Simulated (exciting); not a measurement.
**CsSrF3: the Sr L₃ edge from the Bethe–Salpeter equation**

Aim: the Sr L₃ absorption edge of CsSrF3 with the electron–hole interaction treated explicitly, and what each term of the kernel does.

Main program and level: exciting sodium; X-ray absorption, core-level Bethe-Salpeter equation, exchange and statically screened direct term, Tamm-Dancoff, all-electron LAPW+lo LDA.

### 1. Starting point

The structure is cubic, space group Pm-3m (No. 221). The conventional cell has a = 4.763 Å, b = 4.763 Å, c = 4.763 Å, α = 90.00°, β = 90.00°, γ = 90.00°. Cs has 12 F at 3.37 Å nearest. Nearest to Sr lie 6 F at 2.38 Å. F has 2 Sr at 2.38 Å and 4 Cs at 3.37 Å nearest. Farther neighbours and most contacts between anions are not listed.

Coordinates:

```cif
data_structure
_symmetry_space_group_name_H-M 'Pm-3m'
_symmetry_Int_Tables_number 221
_cell_length_a 4.7632
_cell_length_b 4.7632
_cell_length_c 4.7632
_cell_angle_alpha 90.000
_cell_angle_beta 90.000
_cell_angle_gamma 90.000
_cell_volume 108.07
loop_
_atom_site_label
_atom_site_type_symbol
_atom_site_symmetry_multiplicity
_atom_site_Wyckoff_symbol
_atom_site_fract_x
_atom_site_fract_y
_atom_site_fract_z
_atom_site_occupancy
Cs1 Cs 1 a 0.00000 0.00000 0.00000 1
Sr1 Sr 1 b 0.50000 0.50000 0.50000 1
F1 F 3 c 0.50000 0.50000 0.00000 1
```

Differences between curves are given as r.m.s. difference over r.m.s. height.

### 2. The self-consistent potential

The species files are the program's own, with muffin-tin radii set in the input.

input.xml

```
<input>
  <title>CsSrF3</title>
  <structure speciespath="." autormt="false" epslat="1.0e-5">
    <crystal>
      <basevect>9.0012323112 0.0000000000 0.0000000000</basevect>
      <basevect>0.0000000000 9.0012323112 0.0000000000</basevect>
      <basevect>0.0000000000 0.0000000000 9.0012323112</basevect>
    </crystal>
    <species speciesfile="Cs.xml" rmt="2.464">
      <atom coord="0.0000000000 0.0000000000 0.0000000000"/>
    </species>
    <species speciesfile="Sr.xml" rmt="2.464">
      <atom coord="0.5000000000 0.5000000000 0.5000000000"/>
    </species>
    <species speciesfile="F.xml" rmt="1.902">
      <atom coord="0.5000000000 0.5000000000 0.0000000000"/>
      <atom coord="0.5000000000 0.0000000000 0.5000000000"/>
      <atom coord="0.0000000000 0.5000000000 0.5000000000"/>
    </species>
  </structure>
  <groundstate do="fromscratch" xctype="LDA_PW" ngridk="3 3 3" rgkmax="7" gmaxvr="14" nempty="8" swidth="0.001" maxscl="100" epsengy="1e-5"/>
</input>
```

Run with:

```bash
$ OMP_NUM_THREADS=1 mpirun -n 4 exciting
```

Numbers of over 12 decimals in the logs are rounded to 6 here.

Log:

```text
EXCITING SODIUM started
********************************************************************************
* Ground-state run starting from atomic densities                              *
********************************************************************************
+ Starting initialization                                                      +
[... lattice and species ...]
 Spin treatment                             :    spin-unpolarised
 Number of Bravais lattice symmetries       :      48
[...]
+ Self-consistent loop stopped                                                 +
 STATE.OUT is written
********************************************************************************
* Groundstate module stopped                                                   *
********************************************************************************
 Total time spent (seconds)                 :       149.79
- CAUTION! Warnings have been written in file WARNING.OUT !                    -
| EXCITING SODIUM stopped                                                      =
[key lines of the parts left out:]
Total energy                               :    -11258.84315398
Fermi energy                               :         0.09085784
```

Run time: 2.6 min. Hardware: 4 MPI ranks of Intel Xeon at 2.50GHz (Skylake/Cascade Lake), shared host.

The warnings file holds hints only, no warning.

The mesh shows a gap of 6.06 eV. Core levels (Dirac, from the valence top):

```csv
atom,level,energy (eV)
Sr,2s1/2,-2142.4
Sr,2p1/2,-1950.3
Sr,2p3/2,-1882.0
Sr,3s1/2,-321.0
Sr,3p1/2,-251.2
Sr,3p3/2,-240.7
Sr,3d3/2,-117.7
Sr,3d5/2,-115.9
```

### 3. A richer basis for the empty states

Each species file gets more local orbitals, built from u and its energy derivative at 0.15 Ha and u at 0.9 Ha.

input.xml is that of step 2.

SPECIES.xml, added lines

```
<lo l="L">  <!-- L = 0, 1, 2, and 3 from Cs on -->
  <wf matchingOrder="0" trialEnergy="0.1500" searchE="false"/>
  <wf matchingOrder="1" trialEnergy="0.1500" searchE="false"/>
  <wf matchingOrder="0" trialEnergy="0.9000" searchE="false"/>
</lo>
```

Run with:

```bash
$ OMP_NUM_THREADS=1 mpirun -n 4 exciting
```

Log:

```text
EXCITING SODIUM started
********************************************************************************
* Ground-state run starting from atomic densities                              *
********************************************************************************
+ Starting initialization                                                      +
[... lattice and species ...]
 Spin treatment                             :    spin-unpolarised
 Number of Bravais lattice symmetries       :      48
[...]
+ Self-consistent loop stopped                                                 +
 STATE.OUT is written
********************************************************************************
* Groundstate module stopped                                                   *
********************************************************************************
 Total time spent (seconds)                 :       124.73
- CAUTION! Warnings have been written in file WARNING.OUT !                    -
| EXCITING SODIUM stopped                                                      =
[key lines of the parts left out:]
Total energy                               :    -11258.84465500
Fermi energy                               :         0.09122269
```

Elapsed: 2.1 min, on 4 MPI ranks.

Against the first ground state the total energy moves by -8 meV an atom and the gap by -0.01 eV.

### 4. Screening, kernels and BSE for Sr atom 2

The absorber has 6 F at 2.38 Å (octahedral, site symmetry m-3m).

input.xml, as its differences from that of step 3:

```diff
@@ -20,3 +20,19 @@
   </structure>
-  <groundstate do="fromscratch" xctype="LDA_PW" ngridk="3 3 3" rgkmax="7" gmaxvr="14" nempty="8" swidth="0.001" maxscl="100" epsengy="1e-5"/>
+  <groundstate do="skip" xctype="LDA_PW" ngridk="3 3 3" rgkmax="7" gmaxvr="14" nempty="8" swidth="0.001" maxscl="100" epsengy="1e-5"/>
+  <xs xstype="BSE" ngridk="3 3 3" ngridq="3 3 3" vkloff="0.097 0.273 0.493" rgkmax="7" nempty="58" gqmax="3" lmaxapwwf="5" lmaxemat="3" broad="0.02536" tevout="true">
+    <energywindow intv="68.944 70.561" points="439"/>
+    <screening screentype="full" nempty="85"/>
+    <BSE xas="true" xasspecies="2" xasatom="1" xasedge="L3" bsetype="singlet" nstlxas="1 54"/>
+    <qpointset>
+      <qpoint>0 0 0</qpoint>
+    </qpointset>
+    <plan>
+      <doonly task="xsgeneigvec"/>
+      <doonly task="writepmatxs"/>
+      <doonly task="scrgeneigvec"/>
+      <doonly task="scrwritepmat"/>
+      <doonly task="screen"/>
+      <doonly task="scrcoulint"/>
+    </plan>
+  </xs>
 </input>
```

input.xml for the exchange start (cutoff and plan only)

```
  gqmax="2"
  <plan>
    <doonly task="exccoulint"/>
  </plan>
```

input.xml for the last start (plan only)

```
  <plan>
    <doonly task="bse"/>
  </plan>
```

Run with:

```bash
$ OMP_NUM_THREADS=1 mpirun -n 4 exciting
$ OMP_NUM_THREADS=1 mpirun -n 4 exciting
$ OMP_NUM_THREADS=4 exciting
```

Log:

```text
| EXCITING SODIUM started for task xsgeneigvec ( 301)                          =
One-shot GS runs for BSE calculations
One-shot GS runs for k+qmt/2 grids
Info(xsgeneigvec): Generating eigenvectors for Q-point      1
Info(xsgeneigvec): Generation of eigenvectors finished
| EXCITING SODIUM started for task writepmatxs ( 320)                          =
Info(writepmatxs): Momentum matrix elements finished
| EXCITING SODIUM started for task scrgeneigvec ( 401)                         =
One-shot GS runs for BSE calculations
One-shot GS runs for k+qmt/2 grids
[...]
Info(setup_bse_block): Setting up RR part of hamiltonian
Info(setup_bse_block): Singlet spin state
Info(bse): Diagonalizing RR Hamiltonian (TDA)
Info(bse): Invoking Lapack routine ZHEEVR
      5832 eigen solutions found in the interval:
         i1=       1 i2=    5832
Info(bse): Writing excition energies and oscillator strengths to text file.
Info(makespectrum_dist): Making spectrum using formula for coupling with time reversed AR basis.
Info(makespectrum_dist): Using formalism for vanishing momentum transfer.
Info(writederived): Writing quantities derived from the macroscopic dielectric function.
Info(bselauncher): Spectrum finished for iqmt=  1
Info(bselauncher): All done for BSE type singlet
```

The job ended after 43 min (4 MPI ranks).

Wall time by task: xsgeneigvec 24 s, writepmatxs 26 s, scrgeneigvec 20 s, scrwritepmat 14 s, screen 2.2 min, scrcoulint 9.9 min, exccoulint 20 min, bse 9.1 min.

The Sr L₃ spectrum of Sr atom 2 (energy from the Kohn–Sham onset, core level to the lowest empty state found on the meshes used, 1888.07 eV; the ground-state mesh sets it, and the shifted mesh has its lowest transition 0.49 eV above it; Im ε scaled to the maximum of the singlet run; cut below the end of the band set):

```csv
E (eV),Im ε
-7.5,0.02
-7.0,0.03
-6.5,0.04
-6.0,0.04
-5.5,0.06
-5.0,0.08
-4.5,0.11
-4.0,0.16
-3.5,0.27
-3.0,0.52
-2.5,0.93
-2.0,0.86
-1.5,0.56
-1.0,0.55
-0.5,0.70
0.0,0.58
0.5,0.42
1.0,0.37
1.5,0.29
2.0,0.22
2.5,0.17
3.0,0.14
3.5,0.12
4.0,0.11
4.5,0.11
5.0,0.11
5.5,0.11
6.0,0.10
6.5,0.10
7.0,0.09
7.5,0.09
8.0,0.09
8.5,0.09
9.0,0.08
9.5,0.07
10.0,0.06
10.5,0.06
11.0,0.06
11.5,0.07
12.0,0.09
12.5,0.11
13.0,0.13
13.5,0.13
14.0,0.12
14.5,0.12
15.0,0.11
15.5,0.10
16.0,0.10
16.5,0.08
17.0,0.07
17.5,0.07
18.0,0.07
18.5,0.08
19.0,0.08
19.5,0.08
20.0,0.07
20.5,0.07
21.0,0.06
21.5,0.06
22.0,0.06
22.5,0.06
23.0,0.06
```

Maxima (height): -2.3 eV (1.00), -0.4 eV (0.71) and 13.3 eV (0.13).

The Hamiltonian has 5832 rows. The lowest groups of eigenvalues and the brightest ones, on the scale above (the program counts from the shifted mesh's onset, 0.49 eV higher). Core spinors bring spin-forbidden partners, so dark means forbidden by spin or by symmetry, and the shifted mesh splits states that symmetry would keep together:

```csv
energy (eV),states within 10 meV,relative strength
-2.334,2,1.00
-2.323,6,0.92
-2.306,4,0.25
-1.280,4,0.022
-0.556,4,2.6e-4
-0.409,2,0.50
-0.398,2,0.22
-0.376,2,0.39
0.754,8,0.12
```

### 5. Independent particles

input.xml, as its differences from that of step 4:

```diff
@@ -24,3 +24,3 @@
     <screening screentype="full" nempty="85"/>
-    <BSE xas="true" xasspecies="2" xasatom="1" xasedge="L3" bsetype="singlet" nstlxas="1 54"/>
+    <BSE xas="true" xasspecies="2" xasatom="1" xasedge="L3" bsetype="IP" nstlxas="1 54"/>
     <qpointset>
@@ -29,8 +29,3 @@
     <plan>
-      <doonly task="xsgeneigvec"/>
-      <doonly task="writepmatxs"/>
-      <doonly task="scrgeneigvec"/>
-      <doonly task="scrwritepmat"/>
-      <doonly task="screen"/>
-      <doonly task="scrcoulint"/>
+      <doonly task="bse"/>
     </plan>
```

Run with:

```bash
$ OMP_NUM_THREADS=4 exciting
```

Log:

```text
| EXCITING SODIUM started for task bse ( 445)                                  =
Info(bselauncher): Init time:    4.270829
Info(bselauncher): Setting up and diagonalizing BSE Hamiltonian.
Info(bselauncher): Using momentum transfer vectors from list :   1 to  1
Info(bselauncher): Distributing qmt-points over   1 processes.
Info(bselauncher): BSE type: IP
Info(bselauncher): Momentum transfer list index: iqmt=  1
Info(bselauncher): Momentum transfer: vqmtl=   0.000   0.000   0.000
Info(bse): Inspecting occupations...
Info(setranges_modxs): Number of non-reduced k-points:       27
[...]
highest unoccupied state:  79
  Opening gap with a scissor of:      0.000/H      0.000/eV
Info(select_transitions): Number of participating transitions:    5832
Info(bse): Selecting transitions...
Info(bse):bsegap (eV):  1888.552283
Info(bse): IP requested, nothing much to do
Info(bse): Writing excition energies and oscillator strengths to text file.
Info(makespectrum_dist): Making spectrum using formula for coupling with time reversed AR basis.
Info(makespectrum_dist): Using formalism for vanishing momentum transfer.
Info(writederived): Writing quantities derived from the macroscopic dielectric function.
Info(bselauncher): Spectrum finished for iqmt=  1
Info(bselauncher): All done for BSE type IP
```

It took 7.5 s on 4 threads.

Maxima (height): 6.9 eV (0.52), 17.7 eV (0.18) and 21.4 eV (0.17). Against the singlet run the r.m.s. difference is 107 %. Moving the earlier curve by +8.0 eV leaves 45 %. The highest maximum lies at 6.9 eV (0.52), against -2.3 eV (1.00).

### 6. Exchange alone

input.xml, as its differences from that of step 5:

```diff
@@ -24,3 +24,3 @@
     <screening screentype="full" nempty="85"/>
-    <BSE xas="true" xasspecies="2" xasatom="1" xasedge="L3" bsetype="IP" nstlxas="1 54"/>
+    <BSE xas="true" xasspecies="2" xasatom="1" xasedge="L3" bsetype="RPA" nstlxas="1 54"/>
     <qpointset>
```

Run with:

```bash
$ OMP_NUM_THREADS=4 exciting
```

Log:

```text
| EXCITING SODIUM started for task bse ( 445)                                  =
Info(bselauncher): Init time:    3.927554
Info(bselauncher): Setting up and diagonalizing BSE Hamiltonian.
Info(bselauncher): Using momentum transfer vectors from list :   1 to  1
Info(bselauncher): Distributing qmt-points over   1 processes.
Info(bselauncher): BSE type: RPA
Info(bselauncher): Momentum transfer list index: iqmt=  1
Info(bselauncher): Momentum transfer: vqmtl=   0.000   0.000   0.000
Info(bse): Inspecting occupations...
Info(setranges_modxs): Number of non-reduced k-points:       27
[...]
Info(setup_bse_block): Setting up RR part of hamiltonian
Info(setup_bse_block): Using RPA approximation
Info(bse): Diagonalizing RR Hamiltonian (TDA)
Info(bse): Invoking Lapack routine ZHEEVR
      5832 eigen solutions found in the interval:
         i1=       1 i2=    5832
Info(bse): Writing excition energies and oscillator strengths to text file.
Info(makespectrum_dist): Making spectrum using formula for coupling with time reversed AR basis.
Info(makespectrum_dist): Using formalism for vanishing momentum transfer.
Info(writederived): Writing quantities derived from the macroscopic dielectric function.
Info(bselauncher): Spectrum finished for iqmt=  1
Info(bselauncher): All done for BSE type RPA
```

It took 9.4 min on 4 threads.

Maxima (height): 6.9 eV (0.52), 17.7 eV (0.18) and 21.4 eV (0.17). The spectrum is that of the independent-particle run within 1 %.

### 7. Another input

In this try the input is made faulty on purpose, to show what that does.

input.xml, as its differences from that of step 6:

```diff
@@ -23,4 +23,4 @@
     <energywindow intv="68.944 70.561" points="439"/>
-    <screening screentype="full" nempty="85"/>
-    <BSE xas="true" xasspecies="2" xasatom="1" xasedge="L3" bsetype="RPA" nstlxas="1 54"/>
+    <screening screentype="full" nempty="8"/>
+    <BSE xas="true" xasspecies="2" xasatom="1" xasedge="L3" bsetype="singlet" nstlxas="1 54"/>
     <qpointset>
@@ -29,3 +29,6 @@
     <plan>
-      <doonly task="bse"/>
+      <doonly task="scrgeneigvec"/>
+      <doonly task="scrwritepmat"/>
+      <doonly task="screen"/>
+      <doonly task="scrcoulint"/>
     </plan>
```

input.xml for the last start (plan only)

```
  <plan>
    <doonly task="bse"/>
  </plan>
```

Run with:

```bash
$ OMP_NUM_THREADS=1 mpirun -n 4 exciting
$ OMP_NUM_THREADS=4 exciting
```

Log:

```text
| EXCITING SODIUM started for task scrgeneigvec ( 401)                         =
One-shot GS runs for BSE calculations
One-shot GS runs for k+qmt/2 grids
Info(xsgeneigvec): Generating eigenvectors for Q-point      1
Using screening GS parameters.
Info(xsgeneigvec): Generation of eigenvectors finished
| EXCITING SODIUM started for task scrwritepmat ( 420)                         =
Info(writepmatxs): Momentum matrix elements finished
Info(scrwritepmat): Momentum matrix elements for screening finished
| EXCITING SODIUM started for task screen ( 430)                               =
[...]
Info(setup_bse_block): Setting up RR part of hamiltonian
Info(setup_bse_block): Singlet spin state
Info(bse): Diagonalizing RR Hamiltonian (TDA)
Info(bse): Invoking Lapack routine ZHEEVR
      5832 eigen solutions found in the interval:
         i1=       1 i2=    5832
Info(bse): Writing excition energies and oscillator strengths to text file.
Info(makespectrum_dist): Making spectrum using formula for coupling with time reversed AR basis.
Info(makespectrum_dist): Using formalism for vanishing momentum transfer.
Info(writederived): Writing quantities derived from the macroscopic dielectric function.
Info(bselauncher): Spectrum finished for iqmt=  1
Info(bselauncher): All done for BSE type singlet
```

It took 20 min on 4 MPI ranks.

Wall time by task: scrgeneigvec 24 s, scrwritepmat 13 s, screen 55 s, scrcoulint 9.8 min, bse 8.2 min.

The input has a fault: far too few empty states in the screening. The spectrum differs from the singlet run by 118 % r.m.s. Moving the earlier curve by -3.3 eV leaves 25 %. The highest maximum lies at -5.6 eV (1.20), against -2.3 eV (1.00). The first bright state moves from -2.33 to -5.58 eV. Too few states underscreen, so the attraction is too strong.

```csv
E (eV),first run,this run
-10.0,0.01,0.04
-9.0,0.02,0.06
-8.0,0.02,0.10
-7.0,0.03,0.24
-6.0,0.04,0.86
-5.0,0.08,0.83
-4.0,0.16,0.77
-3.0,0.52,0.53
-2.0,0.86,0.18
-1.0,0.55,0.09
0.0,0.58,0.08
1.0,0.37,0.08
2.0,0.22,0.08
3.0,0.14,0.07
4.0,0.11,0.07
5.0,0.11,0.07
6.0,0.10,0.07
7.0,0.09,0.07
8.0,0.09,0.07
9.0,0.08,0.06
10.0,0.06,0.05
11.0,0.06,0.06
12.0,0.09,0.10
13.0,0.13,0.11
14.0,0.12,0.08
15.0,0.11,0.07
16.0,0.10,0.06
17.0,0.07,0.05
18.0,0.07,0.06
19.0,0.08,0.06
20.0,0.07,0.05
21.0,0.06,0.04
22.0,0.06,0.05
23.0,0.06,0.05
```

[end of part 1 of 2]

[Banner, clock and machine lines of the logs are left out without a mark of their own.]

[Logs are printed without paths, hosts, clocks, repeated set-up lines and the standing remarks that a program may print on its own settings, such as how far it seeks lower states.]

[Hosts, paths, dates, database ids (printed as entryN), source tags and the programs' standing remarks are cut or masked in the printed files.]
